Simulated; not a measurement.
# A GaN/AlN heterostructure: alignment and tunnelling, part 4 of 5

Is the second crystal in GaN/AlN a barrier for electrons, for holes, or both? The lead is GaN wurtzite(0001) and the layer set into it AlN wurtzite(0001), on a common net of side 3.22 Å (+0.0 % and +2.9 % against typed lattice constants near PBE's). Layer spacings come from each crystal relaxed along the normal on that net, and the joins take bond lengths estimated from both crystals. The first steps treat the bulk crystals alone. LDA has lattice constants of its own, so the true strain differs.

LDA DFT, plane waves, PAW files (the session's first sound run).

So far. Step 5 (The bulk crystal and its band edges, strain 0.0288 …): The searched edges give 3.55 eV, as on the mesh. Step 9 (Band offsets): The valence offset is -0.56 eV. The program warns that the averaged potential varies by up to 0.91 eV inside a window, over its limit of 0.03 eV, so these middles are not quite bulk-like. The climbs have opposite signs, a built-in field, so the offset depends on where the windows lie.

**11. Relaxing the interfaces**

This step: LDA DFT, plane waves, PAW files.

The stack is relaxed at a fixed cell, since the spacings at the joins were only estimated. The total length stays as laid. The atoms in the middle of the lead are held.

The input, input.yaml:

```yaml
crystal:
  lattice:
    - [3.22, 0.0, 0.0]
    - [-1.61, 2.7886018002, 0.0]
    - [0.0, 0.0, 34.7132831543]
  atoms:
    - { symbol: "N", position: [0.3333333333, 0.6666666667, 0.0] }
    - { symbol: Ga, position: [0.6666666667, 0.3333333333, 0.0173272185] }
    - { symbol: "N", position: [0.6666666667, 0.3333333333, 0.0732304021] }
    - { symbol: Ga, position: [0.3333333333, 0.6666666667, 0.0905576206] }
    - { symbol: "N", position: [0.3333333333, 0.6666666667, 0.1464608042] }
    - { symbol: Ga, position: [0.6666666667, 0.3333333333, 0.1637880226] }
    - { symbol: "N", position: [0.6666666667, 0.3333333333, 0.2196912063] }
    - { symbol: Ga, position: [0.3333333333, 0.6666666667, 0.2370184247] }
    - { symbol: "N", position: [0.3333333333, 0.6666666667, 0.2929216083] }
    - { symbol: Ga, position: [0.6666666667, 0.3333333333, 0.3102488268] }
    - { symbol: "N", position: [0.6666666667, 0.3333333333, 0.3661520104] }
    - { symbol: Ga, position: [0.3333333333, 0.6666666667, 0.3834792289] }
    - { symbol: "N", position: [0.3333333333, 0.6666666667, 0.4393824125] }
    - { symbol: Ga, position: [0.6666666667, 0.3333333333, 0.456709631] }
    - { symbol: "N", position: [0.6666666667, 0.3333333333, 0.5126128146] }
    - { symbol: Ga, position: [0.3333333333, 0.6666666667, 0.5299400331] }
    - { symbol: "N", position: [0.3333333333, 0.6666666667, 0.5853811211] }
    - { symbol: Al, position: [0.6666666667, 0.3333333333, 0.5997163334] }
    - { symbol: "N", position: [0.6666666667, 0.3333333333, 0.6544072517] }
    - { symbol: Al, position: [0.3333333333, 0.6666666667, 0.6687424639] }
    - { symbol: "N", position: [0.3333333333, 0.6666666667, 0.7234333822] }
    - { symbol: Al, position: [0.6666666667, 0.3333333333, 0.7377685945] }
    - { symbol: "N", position: [0.6666666667, 0.3333333333, 0.7924595128] }
    - { symbol: Al, position: [0.3333333333, 0.6666666667, 0.806794725] }
    - { symbol: "N", position: [0.3333333333, 0.6666666667, 0.8614856433] }
    - { symbol: Al, position: [0.6666666667, 0.3333333333, 0.8758208556] }
    - { symbol: "N", position: [0.6666666667, 0.3333333333, 0.9305117739] }
    - { symbol: Al, position: [0.3333333333, 0.6666666667, 0.9448469861] }
kpoints:
  mp_grid: { grid: [12, 12, 1] }
scf:
  occupations: { method: fixed }
  max_iter: 120
hamiltonian:
  xc: lda
output:
  eigenvalues: false
  forces: true
relax:
  f_tol: 0.03
  max_steps: 40
  constraints: [{ sites: [4, 5, 6, 7, 8, 9, 10, 11] }]
```

Started as:

```
> dft run input.yaml --threads 4 --pin off --max-ram 16384MiB --backend cpu --events-out ev --progress --plain --runs-dir out
```

Numbers of over 12 decimals in the logs are rounded to 6 here.

What it wrote:

```text
settings of this run that can trade accuracy for cost: output.eigenvalues: false. Do not mix this run's numbers with those of runs without the same settings; the input reference describes each key
[...]
Crystal: 28 atoms, lattice volume = 311.701 Å³
Basis set: ecut = 420 eV, 6177 PW (Γ)
Bands: 124, of which v1, the nominal top of the filled ones, is band 96 counted from 1 (95 counted from 0)
Symmetry: 6 space group operations
[...]
k-points: 19 of 144 (time reversal used)
[...]
SCF iter   1: F=—  HF=-37995.120623 eV  |F-HF|=—  |Δ(HF+E_count)|=         —  Δρ=1.18e-2  dr2=5.82e-1  ethr=1.77e-3  ⟨swp⟩=4.8  Hψ=7667  notcnv=0  defer=480
[...]
SCF iter   6: F=-37994.957020 eV  HF=-37994.957022 eV  |F-HF|=2.05e-6  |Δ(HF+E_count)|=   3.28e-5  Δρ=3.81e-5  dr2=3.82e-6  ethr=1.17e-8  ⟨swp⟩=4.0  Hψ=7820  notcnv=0
SCF 1 converged in 6 iterations: F = -37994.957020 eV  dr2 = 3.82e-6
[...]
relax step   1: F+E_penalty+E_count = -37994.95701960 eV  Δ(F+E_penalty+E_count) = +0.000e0 eV  max|allowed force component| = 6.422e-1 eV/Å  Δτ_max = 0.0000 Å  (6 SCF iters, dr2 threshold 2.25e-5 eV, accepted)
[...]
SCF iter   5: F=-37995.003518 eV  HF=-37995.003534 eV  |F-HF|=1.62e-5  |Δ(HF+E_count)|=   2.59e-5  Δρ=6.15e-5  dr2=9.60e-6  ethr=1.34e-8  ⟨swp⟩=2.9  Hψ=7976  notcnv=0
SCF 2 converged in 5 iterations: F = -37995.003518 eV  dr2 = 9.60e-6
relax step   2: F+E_penalty+E_count = -37995.00351808 eV  Δ(F+E_penalty+E_count) = -4.650e-2 eV  max|allowed force component| = 2.876e-1 eV/Å  Δτ_max = 0.0463 Å  (5 SCF iters, dr2 threshold 2.58e-5 eV, accepted)
SCF iter   1: F=—  HF=-37995.014955 eV  |F-HF|=—  |Δ(HF+E_count)|=         —  Δρ=1.24e-3  dr2=7.28e-3  ethr=2.97e-5  ⟨swp⟩=3.3  Hψ=4541  notcnv=0  defer=418
[...]
SCF iter   5: F=-37995.013080 eV  HF=-37995.013083 eV  |F-HF|=2.90e-6  |Δ(HF+E_count)|=   5.51e-6  Δρ=2.89e-5  dr2=2.50e-6  ethr=2.69e-9  ⟨swp⟩=4.1  Hψ=7710  notcnv=0
SCF 3 converged in 5 iterations: F = -37995.013080 eV  dr2 = 2.50e-6
relax step   3: F+E_penalty+E_count = -37995.01307998 eV  Δ(F+E_penalty+E_count) = -9.562e-3 eV  max|allowed force component| = 4.279e-2 eV/Å  Δτ_max = 0.0197 Å  (5 SCF iters, dr2 threshold 5.17e-6 eV, accepted)
SCF iter   1: F=—  HF=-37995.013564 eV  |F-HF|=—  |Δ(HF+E_count)|=         —  Δρ=5.04e-4  dr2=4.45e-4  ethr=4.00e-6  ⟨swp⟩=2.9  Hψ=4514  notcnv=0  defer=418
[...]
SCF iter   6: F=-37995.013325 eV  HF=-37995.013325 eV  |F-HF|=1.45e-9  |Δ(HF+E_count)|=   9.58e-8  Δρ=2.12e-6  dr2=1.34e-8  ethr=5.21e-11  ⟨swp⟩=4.1  Hψ=7731  notcnv=0
SCF 4 converged in 6 iterations: F = -37995.013325 eV  dr2 = 1.34e-8
relax step   4: F+E_penalty+E_count = -37995.01332488 eV  Δ(F+E_penalty+E_count) = -2.449e-4 eV  max|allowed force component| = 1.817e-2 eV/Å  Δτ_max = 0.0055 Å  (6 SCF iters, accepted)
SCF converged after 6 iterations
Free energy (F): -37995.013325 eV
[...]
Internal energy: -37995.013325 eV  (E = F + TS)
E sigma→0 (E₀):  -37995.013325 eV
Fermi energy:    8.753189 eV
[...]
--- Forces (eV/Å), atoms counted from 1 ---
  atom   1  N      0.00000000    -0.00000000     0.01817264
  atom   2  Ga     0.00000000     0.00000000    -0.00487928
  atom   3  N      0.00000000     0.00000000     0.00244393
  atom   4  Ga     0.00000000    -0.00000000    -0.00582727
  atom   5  N      0.00000000    -0.00000000     0.23835372
  atom   6  Ga     0.00000000     0.00000000    -0.24883633
  atom   7  N      0.00000000     0.00000000     0.25428552
  atom   8  Ga     0.00000000    -0.00000000    -0.25442318
  atom   9  N      0.00000000    -0.00000000     0.25445802
  atom  10  Ga     0.00000000     0.00000000    -0.25579466
  atom  11  N     -0.00000000     0.00000000     0.24997778
  atom  12  Ga     0.00000000    -0.00000000    -0.24195338
  atom  13  N      0.00000000    -0.00000000     0.01240074
  atom  14  Ga     0.00000000     0.00000000    -0.00488788
  atom  15  N      0.00000000     0.00000000     0.00211099
  atom  16  Ga     0.00000000    -0.00000000    -0.00349472
  atom  17  N     -0.00000000    -0.00000000    -0.01644356
  atom  18  Al     0.00000000     0.00000000     0.00675950
  atom  19  N      0.00000000    -0.00000000    -0.00427701
  atom  20  Al     0.00000000    -0.00000000     0.00059119
  atom  21  N      0.00000000     0.00000000    -0.00262675
  atom  22  Al     0.00000000     0.00000000     0.00215192
  atom  23  N      0.00000000    -0.00000000    -0.00279745
  atom  24  Al    -0.00000000    -0.00000000     0.00238277
  atom  25  N      0.00000000     0.00000000    -0.00105853
  atom  26  Al     0.00000000     0.00000000     0.00198523
  atom  27  N     -0.00000000    -0.00000000     0.00299549
  atom  28  Al     0.00000000    -0.00000000    -0.00170108
  max |Σ_I F_I| component: 6.83e-5 eV/Å
--- Relaxed structure (4 steps of the walk, 4 accepted, 0 SCFs on fresh bases) ---
  F+E_penalty+E_count = -37995.01332488 eV   max|allowed force component| = 1.817e-2 eV/Å
  atoms:
    - { symbol: N, position: [0.333333, 0.666667, 0.00067286] }
    - { symbol: Ga, position: [0.666667, 0.333333, 0.017722] }
    - { symbol: N, position: [0.666667, 0.333333, 0.073740] }
    - { symbol: Ga, position: [0.333333, 0.666667, 0.090499] }
    - { symbol: N, position: [0.333333, 0.666667, 0.146461] }
    - { symbol: Ga, position: [0.666667, 0.333333, 0.163788] }
    - { symbol: N, position: [0.666667, 0.333333, 0.219691] }
    - { symbol: Ga, position: [0.333333, 0.666667, 0.237018] }
    - { symbol: N, position: [0.333333, 0.666667, 0.292922] }
    - { symbol: Ga, position: [0.666667, 0.333333, 0.310249] }
    - { symbol: N, position: [0.666667, 0.333333, 0.366152] }
    - { symbol: Ga, position: [0.333333, 0.666667, 0.383479] }
    - { symbol: N, position: [0.333333, 0.666667, 0.439471] }
    - { symbol: Ga, position: [0.666667, 0.333333, 0.456235] }
    - { symbol: N, position: [0.666667, 0.333333, 0.512275] }
    - { symbol: Ga, position: [0.333333, 0.666667, 0.529137] }
    - { symbol: N, position: [0.333333, 0.666667, 0.585197] }
    - { symbol: Al, position: [0.666667, 0.333333, 0.600167] }
    - { symbol: N, position: [0.666667, 0.333333, 0.654277] }
    - { symbol: Al, position: [0.333333, 0.666667, 0.669469] }
    - { symbol: N, position: [0.333333, 0.666667, 0.723527] }
    - { symbol: Al, position: [0.666667, 0.333333, 0.738699] }
    - { symbol: N, position: [0.666667, 0.333333, 0.792756] }
    - { symbol: Al, position: [0.333333, 0.666667, 0.807929] }
    - { symbol: N, position: [0.333333, 0.666667, 0.861984] }
    - { symbol: Al, position: [0.666667, 0.333333, 0.877162] }
    - { symbol: N, position: [0.666667, 0.333333, 0.931223] }
    - { symbol: Al, position: [0.333333, 0.666667, 0.946399] }
[...]
```

It took 48 s on 4 threads of Arm Neoverse V2, shared host; peak memory 1.2 GiB; 3.2 min of CPU time.

Relaxation path:

| step | energy less that of the first step (eV) | largest force component (eV/Å) |
| --- | --- | --- |
| 1 | 0.0000 | 0.6422 |
| 2 | -0.0465 | 0.2876 |
| 3 | -0.0561 | 0.0428 |
| 4 | -0.0563 | 0.0182 |

The run keeps the 6 symmetry operations that it works with, so distortions that break them were not tested.

The atoms that moved most (Å):

| atom | dx | dy | dz | length |
| --- | --- | --- | --- | --- |
| Al28 | 0.000 | 0.000 | 0.054 | 0.054 |
| Al26 | 0.000 | 0.000 | 0.047 | 0.047 |
| Al24 | 0.000 | 0.000 | 0.039 | 0.039 |
| Al22 | 0.000 | 0.000 | 0.032 | 0.032 |
| Ga16 | 0.000 | 0.000 | -0.028 | 0.028 |
| Al20 | 0.000 | 0.000 | 0.025 | 0.025 |
| N27 | 0.000 | 0.000 | 0.025 | 0.025 |
| N1 | 0.000 | 0.000 | 0.023 | 0.023 |

The relaxed structure:

```xyz
28
Lattice="3.2200 0.0000 0.0000 -1.6100 2.7886 0.0000 0.0000 0.0000 34.7133" Properties=species:S:1:pos:R:3 pbc="T T T"
N     0.0000    1.8591    0.0234
Ga    1.6100    0.9295    0.6152
N     1.6100    0.9295    2.5598
Ga    0.0000    1.8591    3.1415
N     0.0000    1.8591    5.0841
Ga    1.6100    0.9295    5.6856
N     1.6100    0.9295    7.6262
Ga    0.0000    1.8591    8.2277
N     0.0000    1.8591   10.1683
Ga    1.6100    0.9295   10.7698
N     1.6100    0.9295   12.7103
Ga    0.0000    1.8591   13.3118
N     0.0000    1.8591   15.2555
Ga    1.6100    0.9295   15.8374
N     1.6100    0.9295   17.7828
Ga    0.0000    1.8591   18.3681
N     0.0000    1.8591   20.3141
Al    1.6100    0.9295   20.8338
N     1.6100    0.9295   22.7121
Al    0.0000    1.8591   23.2395
N     0.0000    1.8591   25.1160
Al    1.6100    0.9295   25.6427
N     1.6100    0.9295   27.5192
Al    0.0000    1.8591   28.0459
N     0.0000    1.8591   29.9223
Al    1.6100    0.9295   30.4492
N     1.6100    0.9295   32.3258
Al    0.0000    1.8591   32.8526
```

This step gave:

| Property | Result |
| --- | --- |
| free energy | -37995.0133 eV |
| Fermi energy | 8.753 eV |

The largest force component on a free atom ends at 0.018 eV/Å.

**12. T(E) with relaxed joins**

This step: LDA DFT, plane waves, PAW files; ballistic transmission by layer matching, the first crystal as both leads.

T(E) again on the relaxed positions.

The input, input.yaml:

```yaml
crystal:
  lattice:
    - [3.22, 0.0, 0.0]
    - [-1.61, 2.7886018002, 0.0]
    - [0.0, 0.0, 34.7132831543]
  atoms:
    - { symbol: "N", position: [0.3333333333, 0.6666666667, 0.0006728599] }
    - { symbol: Ga, position: [0.6666666667, 0.3333333333, 0.0177221568] }
    - { symbol: "N", position: [0.6666666667, 0.3333333333, 0.0737399684] }
    - { symbol: Ga, position: [0.3333333333, 0.6666666667, 0.0904993848] }
    - { symbol: "N", position: [0.3333333333, 0.6666666667, 0.1464608042] }
    - { symbol: Ga, position: [0.6666666667, 0.3333333333, 0.1637880226] }
    - { symbol: "N", position: [0.6666666667, 0.3333333333, 0.2196912063] }
    - { symbol: Ga, position: [0.3333333333, 0.6666666667, 0.2370184247] }
    - { symbol: "N", position: [0.3333333333, 0.6666666667, 0.2929216083] }
    - { symbol: Ga, position: [0.6666666667, 0.3333333333, 0.3102488268] }
    - { symbol: "N", position: [0.6666666667, 0.3333333333, 0.3661520104] }
    - { symbol: Ga, position: [0.3333333333, 0.6666666667, 0.3834792289] }
    - { symbol: "N", position: [0.3333333333, 0.6666666667, 0.4394709253] }
    - { symbol: Ga, position: [0.6666666667, 0.3333333333, 0.4562350082] }
    - { symbol: "N", position: [0.6666666667, 0.3333333333, 0.5122754001] }
    - { symbol: Ga, position: [0.3333333333, 0.6666666667, 0.5291371707] }
    - { symbol: "N", position: [0.3333333333, 0.6666666667, 0.5851973031] }
    - { symbol: Al, position: [0.6666666667, 0.3333333333, 0.6001674293] }
    - { symbol: "N", position: [0.6666666667, 0.3333333333, 0.6542773893] }
    - { symbol: Al, position: [0.3333333333, 0.6666666667, 0.6694693548] }
    - { symbol: "N", position: [0.3333333333, 0.6666666667, 0.7235274088] }
    - { symbol: Al, position: [0.6666666667, 0.3333333333, 0.7386991131] }
    - { symbol: "N", position: [0.6666666667, 0.3333333333, 0.7927561681] }
    - { symbol: Al, position: [0.3333333333, 0.6666666667, 0.8079292263] }
    - { symbol: "N", position: [0.3333333333, 0.6666666667, 0.8619841877] }
    - { symbol: Al, position: [0.6666666667, 0.3333333333, 0.8771622403] }
    - { symbol: "N", position: [0.6666666667, 0.3333333333, 0.9312228179] }
    - { symbol: Al, position: [0.3333333333, 0.6666666667, 0.9463993179] }
kpoints:
  mp_grid: { grid: [12, 12, 1] }
scf:
  occupations: { method: fixed }
  max_iter: 120
hamiltonian:
  xc: lda
output:
  eigenvalues: true
  transmission:
    leads: [[6, 10]]
    kpoints: [[0.0, 0.0]]
    e_range: [-1.5, 3.9]
    de: 0.07
  write_potential: true
  write_density: true
  volumetric_format: npy
checkpoint:
  write: relaxed.run
  compress: false
  write_wavefunctions: false
```

What it wrote:

```text
[...]
Crystal: 28 atoms, lattice volume = 311.701 Å³
Basis set: ecut = 420 eV, 6177 PW (Γ)
Bands: 124, of which v1, the nominal top of the filled ones, is band 96 counted from 1 (95 counted from 0)
Symmetry: 6 space group operations
[...]
k-points: 19 of 144 (time reversal used)
[...]
SCF iter   1: F=—  HF=-37995.155129 eV  |F-HF|=—  |Δ(HF+E_count)|=         —  Δρ=1.18e-2  dr2=4.78e-1  ethr=1.77e-3  ⟨swp⟩=4.7  Hψ=7812  notcnv=0  defer=482
[...]
SCF iter   8: F=-37995.013325 eV  HF=-37995.013325 eV  |F-HF|=7.94e-9  |Δ(HF+E_count)|=   9.90e-8  Δρ=2.69e-6  dr2=2.79e-8  ethr=5.21e-11  ⟨swp⟩=13.4  Hψ=12508  notcnv=0
SCF 1 converged in 8 iterations: F = -37995.013325 eV  dr2 = 2.79e-8
[...]
transmission: 7 of 46 steps passed
transmission: 15 of 46 steps passed
[...]
transmission: 46 of 46 steps passed
SCF converged after 8 iterations
Free energy (F): -37995.013325 eV
[...]
Internal energy: -37995.013325 eV  (E = F + TS)
E sigma→0 (E₀):  -37995.013325 eV
Fermi energy:    8.753181 eV
[...]
--- Band table (eV; the first three rows and the last of 19) ---
  k-point 0: bands = [... 92 lower, 8.4425, 8.5991, 8.7532, 8.7532, 10.4072, 11.1415, 11.6007, 11.8494, ... 24 higher]
  k-point 1: bands = [... 92 lower, 8.3595, 8.4645, 8.6309, 8.6839, 10.8627, 11.5221, 11.9695, 12.2653, ... 24 higher]
  k-point 2: bands = [... 92 lower, 8.1416, 8.1963, 8.4757, 8.4899, 11.6699, 12.2146, 12.6348, 12.9825, ... 24 higher]
  k-point 18: bands = [... 92 lower, 7.0563, 7.0919, 7.5519, 7.6097, 13.1485, 13.6298, 13.9027, 14.4195, ... 24 higher]
--- Transmission ---
  basis      : 85 plane waves across, 46 finite elements along
  points     : 1, as listed
[...]
channels       : 0.000000e0 a spin
[...]
slowest decay  : 0.1360 /Å at (0.0000, 0.0000)
  junction   : crystal 0 to crystal 0, 8.90 to 38.53 Å
    transmission   : 0.000000e0 a spin
[...]
```

Wall time 26 s (4 threads); peak memory 1.3 GiB.

The run converged, but its result is set aside: the leads' potential steps by 475 meV from one period to the next, far too much for a lead.

**13. Band offsets on the relaxed joins**

This step: Band offsets by the line-up of averaged potentials, LDA DFT, plane waves, PAW files.

The spacings at the joins set the interface dipole, so the alignment is repeated on the relaxed stack.

The input, align.yaml:

```yaml
offset:
  left: { bulk: { run: GaN.run }, window: [5.502, 12.276], period: 5.0841 }
  right: { bulk: { run: AlN.run }, window: [23.92, 28.718], period: 4.7922 }
  interface: { run: relaxed.run, axis: 3 }
```

Started as:

```
> dft align-bands align.yaml -- --threads 4 --pin off
```

What it wrote:

```text
valence offset -0.339 eV, conduction offset +1.335 eV (right less left)
[...]
line-up +0.1055 eV
[...]
```

Elapsed: 0.37 s, on 4 threads.

Numbers from this step:

- valence-band offset: -0.3385 eV
- conduction-band offset: 1.335 eV
- line-up of the mean potentials: 0.1055 eV
- climb of the potential across the left window: -0.6072 eV
- climb of the potential across the right window: 0.4829 eV

The valence offset is -0.34 eV. The program warns that the averaged potential varies by up to 0.61 eV inside a window, over its limit of 0.03 eV, so these middles are not quite bulk-like. The climbs have opposite signs, a built-in field, so the offset depends on where the windows lie. By hand: the valence edge lies +4.271 eV from the mean potential in the first crystal and +3.827 eV in the second, and the means differ by +0.105 eV across the join, so the offset is (+3.827) − (+4.271) + (+0.105) = -0.339 eV.

[end of part 4 of 5]

[Logs are printed without paths, hosts, clocks, repeated set-up lines and the standing remarks that a program may print on its own settings, such as how far it seeks lower states.]

[Hosts, paths, dates, database ids (printed as entryN), source tags and the programs' standing remarks are cut or masked in the printed files.]
